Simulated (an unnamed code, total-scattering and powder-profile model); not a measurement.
# Cell from a noisy scan: Be2Cu3P

Simulated profile: kinematic lines, pseudo-Voigt shape with a Gaussian part from the instrument and a Lorentzian part 0.9λ/(D cos θ) + 4ε tan θ from the sample; no absorption or asymmetry.

Set-up: Cu Kα1 X-rays, λ = 1.5406 Å; 5° to 105° in steps of 0.013°; instrument width H² = U tan²θ + V tan θ + W with U = 0.0196, V = -0.0079, W = 0.00692 deg²; strongest peak 30000 counts, Poisson noise, background 5 % of it at low angle. The phase is pure Be2Cu3P. The structure is made up (other elements in a known structure type) and was relaxed with DFT (PBEsol) in that symmetry; it need not be stable. Peaks picked from the smoothed scan:

```
 2θ (°)  height  FWHM (°)
 23.199   100.0     0.254
 25.215    89.8     0.249
 27.462    10.7     0.248
 37.903     2.1     0.280
 40.505     6.3     0.273
 44.902    59.0     0.269
 46.057    36.5     0.263
 47.423    78.6     0.300
 48.315    17.3     0.213
 51.770    18.6     0.302
 56.667    36.1     0.315
 60.172     9.1     0.327
 62.988    13.0     0.334
 65.760     4.2     0.429
 70.221     1.6     0.364
 74.207     5.8     0.357
 75.918     5.7     0.351
 78.473     6.4     0.386
 80.995    10.9     0.408
 81.808     2.5     0.220
 85.663     3.0     0.229
 86.468     7.8     0.345
 87.649     8.6     0.448
 90.602     2.4     0.432
 93.922     1.7     0.483
 97.786     3.1     0.460
 99.622     5.2     0.552
102.967     8.7     0.526
```

Picked widths are read at half the prominence, so those of peaks with close neighbours or at the end of the range are artefacts.

Q: What cell do the peaks give, and how far can it be trusted?

On hexagonal axes (1/d² = 4(h² + hk + k²)/(3a²) + l²/c²) the peaks free of neighbours at other d are 23.199° = 101, 25.215° = 003, 27.462° = 012, 37.903° = 110, 40.505° = 104, 44.902° = 021, 46.057° = 113, 47.423° = 202, 48.315° = 015, 51.770° = 006, 56.667° = 024, 60.172° = 211, 62.988° = 205, 70.221° = 214, 74.207° = 303, 75.918° = 125, 78.473° = 027, 87.649° = 208. Least squares on the picked positions gives a = 4.7446 Å, c = 10.5866 Å, r.m.s. 0.0074° in 2θ. The other picked peaks are weak, overlap or lie at the end of the range, and are left out of the fit.

The simulation used a = 4.7453 Å, c = 10.5865 Å in R-3m, with crystallites of 40 nm and microstrain 0.0005; 36 lines above 0.2 % of the strongest lie in the range and 28 maxima were picked. The fitted edges miss the true ones by up to 0.0007 Å.

All indices obey -h+k+l=3n, so the lattice is rhombohedrally centred (R). The space group sets no further condition on zones or rows. Absences alone leave R3, R-3, R32, R3m and R-3m; intensities must choose among them.

Measured cost: 39 s on 4 threads of Arm Neoverse V1, shared host (unnamed code, cell relaxation, PBEsol, spin-polarised, Be2Cu3P, 6 atoms, k-mesh 8×8×8, cutoff 420 eV).

[Logs are printed without paths, hosts, clocks, repeated set-up lines and the standing remarks that a program may print on its own settings, such as how far it seeks lower states.]

[A formula made up here can match a known compound.]
